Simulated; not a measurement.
## Offsets and T(E) for GaSb/InP

Wanted: offsets, T(E) and decay with thickness for GaSb/InP. The lead is GaSb zinc blende(111) and the layer set into it InP zinc blende(111), on a common net of side 4.398 Å (+0.0 % and +4.4 % against typed lattice constants near PBE's). Layer spacings come from each crystal relaxed along the normal on that net, and the joins take bond lengths estimated from both crystals. The first steps treat the bulk crystals alone. r2SCAN has lattice constants of its own, so the true strain differs.

Method: r2SCAN DFT, plane waves, PAW files, in the first sound run; inputs show where later runs differ.

Report form: the programs' logs are mostly left out.

### 1. The starting structure

It takes space group R3m (No. 160, trigonal). The conventional cell has a = 4.398 Å, b = 4.398 Å, c = 10.008 Å, α = 90.00°, β = 90.00°, γ = 120.00°. In has 4 P at 2.50 to 2.67 Å nearest. Nearest to P lie 4 In at 2.50 to 2.67 Å. Farther neighbours are not listed.

### 2. Relaxing along the normal, strain 0.0436, crystal InP zinc blende(111)

The crystal is held to the common net and relaxed along the normal.

Contents of input.yaml:

```yaml
crystal:
  lattice:
    - [4.398, 0.0, 0.0]
    - [-2.199, 3.8087797258, 0.0]
    - [0.0, 0.0, 10.0081396602]
  atoms:
    - { symbol: In, position: [0.0, 0.0, 0.0] }
    - { symbol: P, position: [0.0, 0.0, 0.25] }
    - { symbol: In, position: [0.3333333333, 0.6666666667, 0.3333333333] }
    - { symbol: P, position: [0.3333333333, 0.6666666667, 0.5833333333] }
    - { symbol: In, position: [0.6666666667, 0.3333333333, 0.6666666667] }
    - { symbol: P, position: [0.6666666667, 0.3333333333, 0.9166666667] }
kpoints:
  mp_grid: { grid: [6, 6, 4] }
scf:
  occupations: { method: fixed }
  max_iter: 120
hamiltonian:
  xc: r2scan
output: {}
relax:
  f_tol: 0.01
  max_steps: 40
  cell: { fix: [a, b, angles] }
```

Run with:

```console
> dft run input.yaml --threads 4 --pin off --max-ram 10240MiB --backend cpu --events-out ev --progress --plain --runs-dir out
```

The job ended after 22 s (4 threads of Arm Neoverse V2, shared host; peak memory 0.81 GiB; 84 s of CPU time).

Relaxation path:

| step | energy less that of the first step (eV) | largest force component (eV/Å) | pressure (GPa) | volume (Å³) |
| --- | --- | --- | --- | --- |
| 1 | 0.0000 | 0.5747 | -4.07 | 167.65 |
| 2 | -0.0454 | 0.1201 | -3.55 | 163.93 |
| 3 | -0.0610 | 0.0187 | -4.19 | 166.41 |
| 4 | -0.0610 | 0.0000 | -4.21 | 166.52 |
| 5* | -0.0609 | 0.0000 | -4.21 | 166.52 |

Relaxation steps marked * repeat the geometry before them on a plane-wave basis chosen anew for their cell, so energy and pressure can jump there.

Forces are held to the 18 operations that the run works with; a distortion that breaks them can't arise in this run.

| conventional cell, symmetrised | before | after | change |
| --- | --- | --- | --- |
| a (Å) | 4.398 | 4.398 | -0.0 % |
| b (Å) | 4.398 | 4.398 | -0.0 % |
| c (Å) | 10.008 | 9.941 | -0.7 % |
| volume (Å³/atom) | 27.94 | 27.75 | -0.7 % |

The atoms that moved most (Å, as changes of fractional coordinates times the final cell):

| atom | dx | dy | dz | length |
| --- | --- | --- | --- | --- |
| In5 | 0.000 | 0.000 | -0.040 | 0.040 |
| P4 | 0.000 | 0.000 | 0.040 | 0.040 |
| P6 | 0.000 | 0.000 | 0.040 | 0.040 |
| In1 | 0.000 | 0.000 | -0.040 | 0.040 |
| In3 | 0.000 | 0.000 | -0.040 | 0.040 |
| P2 | 0.000 | 0.000 | 0.040 | 0.040 |

The relaxed structure:

```xyz
6
Lattice="4.3980 0.0000 0.0000 -2.1990 3.8088 0.0000 0.0000 0.0000 9.9410" Properties=species:S:1:pos:R:3 pbc="T T T"
In    0.0000    0.0000   -0.0397
P     0.0000    0.0000    2.5249
In    0.0000    2.5392    3.2740
P     0.0000    2.5392    5.8386
In    2.1990    1.2696    6.5876
P     2.1990    1.2696    9.1523
```

This step gave:

- free energy: -19114.8534 eV
- Fermi energy: 5.790 eV
- pressure: -4.213 GPa

### 3. Band edges, strain 0.0436, crystal InP zinc blende(111)

The band edges of this cell are searched, off the mesh as well.

Contents of input.yaml:

```yaml
crystal:
  lattice:
    - [4.398, 0.0, 0.0]
    - [-2.199, 3.8087797258, 0.0]
    - [0.0, 0.0, 9.9410113785]
  atoms:
    - { symbol: In, position: [0.0, 0.0, -0.0039928834] }
    - { symbol: P, position: [0.0, 0.0, 0.2539928834] }
    - { symbol: In, position: [0.3333333333, 0.6666666667, 0.32934045] }
    - { symbol: P, position: [0.3333333333, 0.6666666667, 0.5873262167] }
    - { symbol: In, position: [0.6666666667, 0.3333333333, 0.6626737833] }
    - { symbol: P, position: [0.6666666667, 0.3333333333, 0.92065955] }
kpoints:
  mp_grid: { grid: [6, 6, 4] }
  band_path: { path: [VBM, CBM], npoints: 24 }
scf:
  occupations: { method: fixed }
  max_iter: 120
hamiltonian:
  xc: r2scan
output:
  eigenvalues: true
checkpoint:
  write: InP.run
  compress: false
  write_wavefunctions: false
```

Run time: 25 s. Hardware: 4 threads; peak memory 0.78 GiB.

Numbers from this step:

```
gap on the k-mesh   : 0.4077 eV
gap on path         : 0.3693 eV, by band count; negative where bands overlap
edge places on path : 0, 0.06328 1/A along the path
```

Electronic bands along the path, in eV, zero at the Fermi level (highest filled level under fixed occupations); # counts the bands kept:

| point | #5 | #6 | #7 | #8 | #9 | #10 | #11 | #12 |
| --- | --- | --- | --- | --- | --- | --- | --- | --- |
| VBM | -1.06 | -1.05 | -0.56 | -0.29 | 0.04 | 0.62 | 1.15 | 1.15 |
| halfway | -1.06 | -1.06 | -0.36 | -0.27 | 0.02 | 0.47 | 1.07 | 1.07 |
| CBM | -1.09 | -1.09 | -0.27 | -0.27 | 0.00 | 0.41 | 1.04 | 1.04 |

The searched edges give 0.369 eV, under the 0.408 eV of the mesh, which misses an edge.

### 4. Relaxing along the normal, strain 0, crystal GaSb zinc blende(111)

System of this step: GaSb. The structure is cubic, space group F-43m (No. 216). Conventional cell: a = 6.220 Å, b = 6.220 Å, c = 6.220 Å, α = 90.00°, β = 90.00°, γ = 90.00°. Nearest to Ga lie 4 Sb at 2.69 Å. Nearest to Sb lie 4 Ga at 2.69 Å. Farther neighbours are not listed.

Contents of input.yaml:

```yaml
crystal:
  lattice:
    - [4.398, 0.0, 0.0]
    - [-2.199, 3.8087797258, 0.0]
    - [0.0, 0.0, 10.7737061171]
  atoms:
    - { symbol: Ga, position: [0.0, 0.0, 0.0] }
    - { symbol: Sb, position: [0.0, 0.0, 0.25] }
    - { symbol: Ga, position: [0.3333333333, 0.6666666667, 0.3333333333] }
    - { symbol: Sb, position: [0.3333333333, 0.6666666667, 0.5833333333] }
    - { symbol: Ga, position: [0.6666666667, 0.3333333333, 0.6666666667] }
    - { symbol: Sb, position: [0.6666666667, 0.3333333333, 0.9166666667] }
kpoints:
  mp_grid: { grid: [6, 6, 2] }
scf:
  occupations: { method: fixed }
  max_iter: 120
hamiltonian:
  xc: r2scan
output: {}
relax:
  f_tol: 0.01
  max_steps: 40
  cell: { fix: [a, b, angles] }
```

It took 20 s on 4 threads; peak memory 0.9 GiB; 79 s of CPU time.

Relaxation path:

| step | energy less that of the first step (eV) | largest force component (eV/Å) | pressure (GPa) | volume (Å³) |
| --- | --- | --- | --- | --- |
| 1 | 0.0000 | 0.0023 | -2.09 | 180.47 |
| 2 | -0.0108 | 0.0719 | -0.13 | 173.45 |
| 3 | -0.0290 | 0.0211 | -1.08 | 176.65 |
| 4 | -0.0291 | 0.0046 | -1.04 | 176.52 |
| 5* | -0.0285 | 0.0045 | -1.04 | 176.52 |

Relaxation steps marked * repeat the geometry before them on a plane-wave basis chosen anew for their cell, so energy and pressure can jump there.

The run keeps the 18 symmetry operations that it works with, so distortions that break them were not tested.

| cell as run | before | after | change |
| --- | --- | --- | --- |
| a (Å) | 4.398 | 4.398 | -0.0 % |
| b (Å) | 4.398 | 4.398 | -0.0 % |
| c (Å) | 10.774 | 10.538 | -2.2 % |
| volume (Å³/atom) | 30.08 | 29.42 | -2.2 % |

The atoms that moved most (Å, as changes of fractional coordinates times the final cell):

| atom | dx | dy | dz | length |
| --- | --- | --- | --- | --- |
| Sb6 | 0.000 | 0.000 | 0.011 | 0.011 |
| Ga1 | 0.000 | 0.000 | -0.011 | 0.011 |
| Ga3 | 0.000 | 0.000 | -0.011 | 0.011 |
| Sb4 | 0.000 | 0.000 | 0.011 | 0.011 |
| Ga5 | 0.000 | 0.000 | -0.011 | 0.011 |
| Sb2 | 0.000 | 0.000 | 0.011 | 0.011 |

Final coordinates:

```xyz
6
Lattice="4.3980 0.0000 0.0000 -2.1990 3.8088 0.0000 0.0000 0.0000 10.5381" Properties=species:S:1:pos:R:3 pbc="T T T"
Ga    0.0000    0.0000   -0.0108
Sb    0.0000    0.0000    2.6453
Ga    0.0000    2.5392    3.5019
Sb    0.0000    2.5392    6.1580
Ga    2.1990    1.2696    7.0146
Sb    2.1990    1.2696    9.6707
```

Numbers from this step:

```
free energy  : -30869.5310 eV
Fermi energy : 7.244 eV
pressure     : -1.044 GPa
```

The relaxation ends with a largest force component of 0.0045 eV/Å.

### 5. Band edges, strain 0, crystal GaSb zinc blende(111)

The band edges of the next crystal.

Contents of input.yaml:

```yaml
crystal:
  lattice:
    - [4.398, 0.0, 0.0]
    - [-2.199, 3.8087797258, 0.0]
    - [0.0, 0.0, 10.5381142649]
  atoms:
    - { symbol: Ga, position: [0.0, 0.0, -0.0010250698] }
    - { symbol: Sb, position: [0.0, 0.0, 0.2510250698] }
    - { symbol: Ga, position: [0.3333333333, 0.6666666667, 0.3323082636] }
    - { symbol: Sb, position: [0.3333333333, 0.6666666667, 0.5843584031] }
    - { symbol: Ga, position: [0.6666666667, 0.3333333333, 0.6656415969] }
    - { symbol: Sb, position: [0.6666666667, 0.3333333333, 0.9176917364] }
kpoints:
  mp_grid: { grid: [6, 6, 4] }
  band_path: { path: [VBM, CBM], npoints: 24 }
scf:
  occupations: { method: fixed }
  max_iter: 120
hamiltonian:
  xc: r2scan
output:
  eigenvalues: true
checkpoint:
  write: GaSb.run
  compress: false
  write_wavefunctions: false
```

The job ended after 37 s (4 threads; peak memory 0.93 GiB; 2.5 min of CPU time).

This step gave:

| Property | Result |
| --- | --- |
| free energy | -30869.5345 eV |
| gap on the k-mesh | 0.1959 eV |
| gap on path | 0.1824 eV, by band count; negative where bands overlap |
| edge places on path | 0.00124, 0.02976 1/A along the path |

Electronic bands along the path, in eV, zero at the Fermi level (highest filled level under fixed occupations); v1 is the highest filled band, c1 the lowest empty one:

| point | v4 | v3 | v2 | v1 | c1 | c2 | c3 | c4 |
| --- | --- | --- | --- | --- | --- | --- | --- | --- |
| VBM | -1.10 | -0.29 | -0.14 | 0.01 | 0.32 | 0.59 | 0.59 | 2.87 |
| halfway | -1.10 | -0.18 | -0.13 | 0.01 | 0.24 | 0.57 | 0.57 | 2.87 |
| CBM | -1.12 | -0.13 | -0.13 | 0.00 | 0.20 | 0.56 | 0.56 | 2.86 |

The searched edges give 0.182 eV, against 0.196 eV on the mesh.

### 6. T(E) of the stack, stack GaSb 10 / InP 2, barrier thickness 3.62 Å

This step: r2SCAN DFT, plane waves, PAW files; ballistic transmission by layer matching, the first crystal as both leads.

System of this step: GaSb (10) / InP (2). The cell holds 12 atoms: 5 Sb, 5 Ga, 1 P and 1 In. Cell: a = 4.398 Å, b = 4.398 Å, c = 20.877 Å, α = 90.0°, β = 90.0°, γ = 120.0°. Regions: 0: GaSb, 10 atoms (5 Sb and 5 Ga); 1: InP, 2 atoms (1 P and 1 In). The structure's axis is c.

The layer is set into the first crystal, whose middle serves as both leads. T(E) is solved over a window about the lead's gap, at the wavevectors (0, 0) and (-0.0208, 0.0104).

Contents of input.yaml:

```yaml
crystal:
  lattice:
    - [4.398, 0.0, 0.0]
    - [-2.199, 3.8087797258, 0.0]
    - [0.0, 0.0, 20.8771942343]
  atoms:
    - { symbol: Sb, position: [0.0, 0.0, 0.0] }
    - { symbol: Ga, position: [0.3333333333, 0.6666666667, 0.0410290566] }
    - { symbol: Sb, position: [0.3333333333, 0.6666666667, 0.1682555958] }
    - { symbol: Ga, position: [0.6666666667, 0.3333333333, 0.2092846524] }
    - { symbol: Sb, position: [0.6666666667, 0.3333333333, 0.3365111916] }
    - { symbol: Ga, position: [0.0, 0.0, 0.3775402483] }
    - { symbol: Sb, position: [0.0, 0.0, 0.5047667875] }
    - { symbol: Ga, position: [0.3333333333, 0.6666666667, 0.5457958441] }
    - { symbol: Sb, position: [0.3333333333, 0.6666666667, 0.6730223833] }
    - { symbol: Ga, position: [0.6666666667, 0.3333333333, 0.7140514399] }
    - { symbol: P, position: [0.6666666667, 0.3333333333, 0.8266329621] }
    - { symbol: In, position: [0.0, 0.0, 0.8625109162] }
kpoints:
  mp_grid: { grid: [6, 6, 1] }
scf:
  occupations: { method: fermi_dirac, width: 0.02585 }
  max_iter: 120
hamiltonian:
  xc: r2scan
output:
  eigenvalues: true
  transmission:
    leads: [[4, 6]]
    kpoints: [[0.0, 0.0], [-0.0208, 0.0104]]
    e_range: [-1.59, 2.11]
    de: 0.05
  write_potential: true
  write_density: true
  volumetric_format: npy
```

Elapsed: 27 s, on 4 threads; peak memory 1.8 GiB.

Numbers from this step:

```yaml
free_energy: -57820.8828 eV
fermi_energy: 7.039 eV
potential_step_in_the_lower_lead: 18.9 meV
```

One spin. The transmission, mean over the listed wavevectors by energy, zero at the Fermi level:

| energy (eV) | transmission, mean over the listed wavevectors |
| --- | --- |
| -1.390 | 0.965 |
| -1.190 | 1.07 |
| -0.990 | 1.30 |
| -0.790 | 1.49 |
| -0.590 | 1.63 |
| -0.390 | 1.71 |
| -0.340 | 1.71 |
| -0.190 | 1.32 |
| 0.010 | 0.879 |
| 0.210 | 0 |
| 0.410 | 0.292 |
| 0.610 | 0.984 |
| 0.810 | 1.04 |
| 1.010 | 0.885 |
| 1.210 | 0 |
| 1.410 | 0 |
| 1.610 | 0 |
| 1.810 | 0 |
| 2.010 | 0 |

Lower lead, k parallel (0, 0); values up to 1.5 1/Å, a degenerate pair printed once or twice; energies at which all values exceed this have no row. Im kz of the slowest decaying states against energy, zero at the Fermi level:

| energy (eV) | decay 1 (Å⁻¹) | decay 2 (Å⁻¹) | decay 3 (Å⁻¹) | decay 4 (Å⁻¹) |
| --- | --- | --- | --- | --- |
| -1.390 | 0.228 | 0.881 | 1.09 | 1.21 |
| -1.190 | 0.826 | 1.08 | 1.21 | - |
| -0.990 | 0.770 | 1.06 | 1.20 | - |
| -0.790 | 0.712 | 1.04 | 1.19 | - |
| -0.590 | 0.650 | 1.03 | 1.18 | - |
| -0.390 | 0.583 | 1.01 | 1.17 | - |
| -0.190 | 0.508 | 0.992 | 1.15 | - |
| 0.010 | 0.0914 | 0.420 | 0.974 | 1.14 |
| 0.210 | 0.0122 | 0.185 | 0.308 | 0.955 |
| 0.410 | 0.109 | 0.233 | 0.935 | 1.11 |
| 0.610 | 0.262 | 0.915 | 1.10 | - |
| 0.810 | 0.281 | 0.893 | 1.08 | - |
| 1.010 | 0.293 | 0.872 | 1.07 | - |
| 1.210 | 0.0811 | 0.298 | 0.849 | 1.05 |
| 1.410 | 0.140 | 0.298 | 0.825 | 1.04 |
| 1.610 | 0.170 | 0.293 | 0.800 | 1.02 |
| 1.810 | 0.187 | 0.284 | 0.774 | 1.00 |
| 2.010 | 0.197 | 0.270 | 0.747 | 0.983 |

Lower lead, k parallel (0, 0). Table of Re kz of states that move upwards by energy, zero at the Fermi level:

| energy (eV) | channel 1 (Å⁻¹) | channel 2 (Å⁻¹) | channel 3 (Å⁻¹) |
| --- | --- | --- | --- |
| -1.59 | -0.196 | - | - |
| -1.49 | -0.186 | - | - |
| -1.39 | -0.175 | - | - |
| -1.29 | -0.165 | - | - |
| -1.19 | -0.732 | -0.732 | -0.154 |
| -1.09 | -0.635 | -0.635 | -0.144 |
| -0.99 | -0.565 | -0.565 | -0.133 |
| -0.89 | -0.505 | -0.505 | -0.122 |
| -0.79 | -0.452 | -0.452 | -0.112 |
| -0.69 | -0.403 | -0.403 | -0.101 |
| -0.59 | -0.355 | -0.355 | -0.0898 |
| -0.49 | -0.309 | -0.309 | -0.0786 |
| -0.39 | -0.263 | -0.263 | -0.0673 |
| -0.29 | -0.214 | -0.214 | -0.0557 |
| -0.19 | -0.159 | -0.159 | -0.0438 |
| -0.09 | -0.0860 | -0.0860 | -0.0314 |
| 0.01 | -0.0178 | - | - |
| 0.11 | - | - | - |
| 0.21 | - | - | - |
| 0.31 | 0.0106 | - | - |
| 0.41 | 0.0275 | - | - |
| 0.51 | -0.719 | 0.0430 | - |
| 0.61 | -0.621 | 0.0590 | - |
| 0.71 | -0.548 | 0.0763 | - |
| 0.81 | -0.484 | 0.0955 | - |
| 0.91 | -0.424 | 0.118 | - |
| 1.01 | -0.363 | 0.147 | - |
| 1.11 | -0.282 | 0.198 | - |
| 1.21 | - | - | - |
| 1.31 | - | - | - |
| 1.41 | - | - | - |
| 1.51 | - | - | - |
| 1.61 | - | - | - |
| 1.71 | - | - | - |
| 1.81 | - | - | - |
| 1.91 | - | - | - |
| 2.01 | - | - | - |
| 2.11 | - | - | - |

Lower lead, k parallel (-0.0208, 0.0104); values up to 1.5 1/Å, a degenerate pair printed once or twice; energies at which all values exceed this have no row. Table of Im kz of the slowest decaying states by energy, zero at the Fermi level:

| energy (eV) | decay 1 (Å⁻¹) | decay 2 (Å⁻¹) | decay 3 (Å⁻¹) | decay 4 (Å⁻¹) |
| --- | --- | --- | --- | --- |
| -1.59 | 0.344 | 0.945 | 1.11 | 1.22 |
| -1.44 | 0.248 | 0.905 | 1.10 | 1.21 |
| -1.29 | 0.0888 | 0.864 | 1.09 | 1.21 |
| -1.14 | 0.823 | 1.07 | 1.21 | - |
| -0.99 | 0.781 | 1.06 | 1.20 | - |
| -0.84 | 0.738 | 1.05 | 1.19 | - |
| -0.69 | 0.694 | 1.04 | 1.18 | - |
| -0.54 | 0.647 | 1.02 | 1.18 | - |
| -0.39 | 0.597 | 1.01 | 1.17 | - |
| -0.24 | 0.543 | 0.997 | 1.16 | - |
| -0.09 | 0.0562 | 0.484 | 0.984 | 1.15 |
| 0.01 | 0.104 | 0.440 | 0.974 | 1.14 |
| 0.06 | 0.133 | 0.416 | 0.970 | 1.14 |
| 0.21 | 0.0231 | 0.189 | 0.334 | 0.955 |
| 0.31 | 0.0220 | 0.214 | 0.265 | 0.945 |
| 0.46 | 0.0861 | 0.242 | 0.930 | 1.11 |
| 0.61 | 0.262 | 0.915 | 1.10 | - |
| 0.76 | 0.277 | 0.899 | 1.09 | - |
| 0.91 | 0.287 | 0.883 | 1.08 | - |
| 1.06 | 0.293 | 0.866 | 1.07 | - |
| 1.21 | 0.0642 | 0.296 | 0.849 | 1.06 |
| 1.36 | 0.123 | 0.297 | 0.831 | 1.04 |
| 1.51 | 0.153 | 0.295 | 0.813 | 1.03 |
| 1.66 | 0.173 | 0.290 | 0.794 | 1.02 |
| 1.81 | 0.186 | 0.282 | 0.774 | 1.00 |
| 1.96 | 0.194 | 0.272 | 0.753 | 0.991 |
| 2.11 | 0.199 | 0.259 | 0.732 | 0.977 |

Lower lead, k parallel (-0.0208, 0.0104). The Re kz of states that move upwards by energy, zero at the Fermi level:

| energy (eV) | channel 1 (Å⁻¹) | channel 2 (Å⁻¹) | channel 3 (Å⁻¹) |
| --- | --- | --- | --- |
| -1.59 | -0.195 | - | - |
| -1.49 | -0.184 | - | - |
| -1.39 | -0.173 | - | - |
| -1.29 | -0.841 | -0.163 | - |
| -1.19 | -0.741 | -0.670 | -0.152 |
| -1.09 | -0.651 | -0.585 | -0.141 |
| -0.99 | -0.583 | -0.519 | -0.130 |
| -0.89 | -0.525 | -0.463 | -0.119 |
| -0.79 | -0.472 | -0.411 | -0.107 |
| -0.69 | -0.423 | -0.364 | -0.0957 |
| -0.59 | -0.376 | -0.318 | -0.0835 |
| -0.49 | -0.330 | -0.273 | -0.0707 |
| -0.39 | -0.284 | -0.227 | -0.0565 |
| -0.29 | -0.235 | -0.179 | -0.0388 |
| -0.19 | -0.179 | -0.127 | - |
| -0.09 | -0.105 | -0.0658 | - |
| 0.01 | -0.0355 | - | - |
| 0.11 | - | - | - |
| 0.21 | - | - | - |
| 0.31 | - | - | - |
| 0.41 | 0.00123 | - | - |
| 0.51 | -0.776 | 0.0308 | - |
| 0.61 | -0.655 | 0.0492 | - |
| 0.71 | -0.574 | 0.0675 | - |
| 0.81 | -0.507 | 0.0871 | - |
| 0.91 | -0.446 | 0.109 | - |
| 1.01 | -0.385 | 0.136 | - |
| 1.11 | -0.315 | 0.176 | - |
| 1.21 | - | - | - |
| 1.31 | - | - | - |
| 1.41 | - | - | - |
| 1.51 | - | - | - |
| 1.61 | - | - | - |
| 1.71 | - | - | - |
| 1.81 | - | - | - |
| 1.91 | - | - | - |
| 2.01 | - | - | - |
| 2.11 | - | - | - |

At the listed wavevectors the lead's channels close after +0.06 eV and open again at +0.31 eV (grid energies). At +0.51 eV, 0.2 eV over the upper of these grid energies, the mean transmission is 0.88, and at -0.14 eV it is 1.3. In the worse lead the potential repeats within 19 meV, which the program lets pass.

(Part 1 of 3 ends here.)

[Logs are printed without paths, hosts, clocks, repeated set-up lines and the standing remarks that a program may print on its own settings, such as how far it seeks lower states.]

[Hosts, paths, dates, database ids (printed as entryN), source tags and the programs' standing remarks are cut or masked in the printed files.]
